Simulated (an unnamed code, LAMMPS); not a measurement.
## Finding the fault: amorphous Si (81 atoms)

Program: the unnamed code. The cell: 81 Si.

The input, input.yaml:

```yaml
crystal:
  lattice:
    - [11.8225, 0.0, 0.0]
    - [0.0, 11.8225, 0.0]
    - [0.0, 0.0, 11.8225]
  atoms:
    - { symbol: Si, position: [0.83195, 0.95923, 0.7536] }
    - { symbol: Si, position: [0.0988, 0.81819, 0.68915] }
    - { symbol: Si, position: [0.06889, 0.91444, 0.51954] }
    - { symbol: Si, position: [0.71234, 0.53687, 0.2533] }
    - { symbol: Si, position: [0.86282, 0.64617, 0.52739] }
    - { symbol: Si, position: [0.12735, 0.25737, 0.21576] }
    - { symbol: Si, position: [0.0392, 0.31481, 0.53143] }
    - { symbol: Si, position: [0.27126, 0.75926, 0.44642] }
    - { symbol: Si, position: [0.3381, 0.67209, 0.81629] }
    - { symbol: Si, position: [0.73643, 0.1963, 0.91999] }
    - { symbol: Si, position: [0.83195, 0.95923, 0.7536] }
    - { symbol: Si, position: [0.24199, 0.66839, 0.63063] }
    - { symbol: Si, position: [0.47474, 0.96087, 0.10296] }
    - { symbol: Si, position: [0.12168, 0.32478, 0.88812] }
    - { symbol: Si, position: [0.72274, 0.47245, 0.07057] }
    - { symbol: Si, position: [0.86208, 0.29862, 0.44528] }
    - { symbol: Si, position: [0.24717, 0.06125, 0.67452] }
    - { symbol: Si, position: [0.54959, 0.44288, 0.33442] }
    [... 57 atom lines left out ...]
    - { symbol: Si, position: [0.31417, 0.24972, 0.91707] }
    - { symbol: Si, position: [0.93297, 0.23576, 0.16725] }
    - { symbol: Si, position: [0.8778, 0.94261, 0.43953] }
    - { symbol: Si, position: [0.28091, 0.673, 0.00686] }
    - { symbol: Si, position: [0.50755, 0.12857, 0.4006] }
    - { symbol: Si, position: [0.18331, 0.99012, 0.93564] }
kpoints:
  mp_grid: { grid: [1, 1, 1] }
hamiltonian:
  xc: pbe
scf:
  occupations: { method: fermi_dirac, width: 0.025 }
  max_iter: 75
output:
  forces: true
```

Command:

```console
> dft run input.yaml --threads 4 --pin off --max-ram 8192MiB --backend cpu --events-out ev --progress --plain --runs-dir out
```

Output:

```text
Error: atoms 0 (Si) and 10 (Si) coincide: fractional positions [0.83195, 0.95923, 0.7536] and [0.83195, 0.95923, 0.7536] are 0.00e0 Å apart, within the symmetry tolerance 1e-5 (fractional) on every axis — remove the duplicate or separate the sites (indices count the expanded atom list at the failing check: [...]
```

Elapsed: 0.09 s, on 4 threads of Arm Neoverse N1, shared host; peak memory 0.032 GiB.

Q: Name the fault and the fix.

Atoms that overlap: crystal.atoms[10].position = [0.83195, 0.95923, 0.7536].

The fix is to restore the position.

The program refused it before any cycle.

[Logs are printed without paths, hosts, clocks, repeated set-up lines and the standing remarks that a program may print on its own settings, such as how far it seeks lower states.]

[Hosts, paths, dates, database ids (printed as entryN), source tags and the programs' standing remarks are cut or masked in the printed files.]
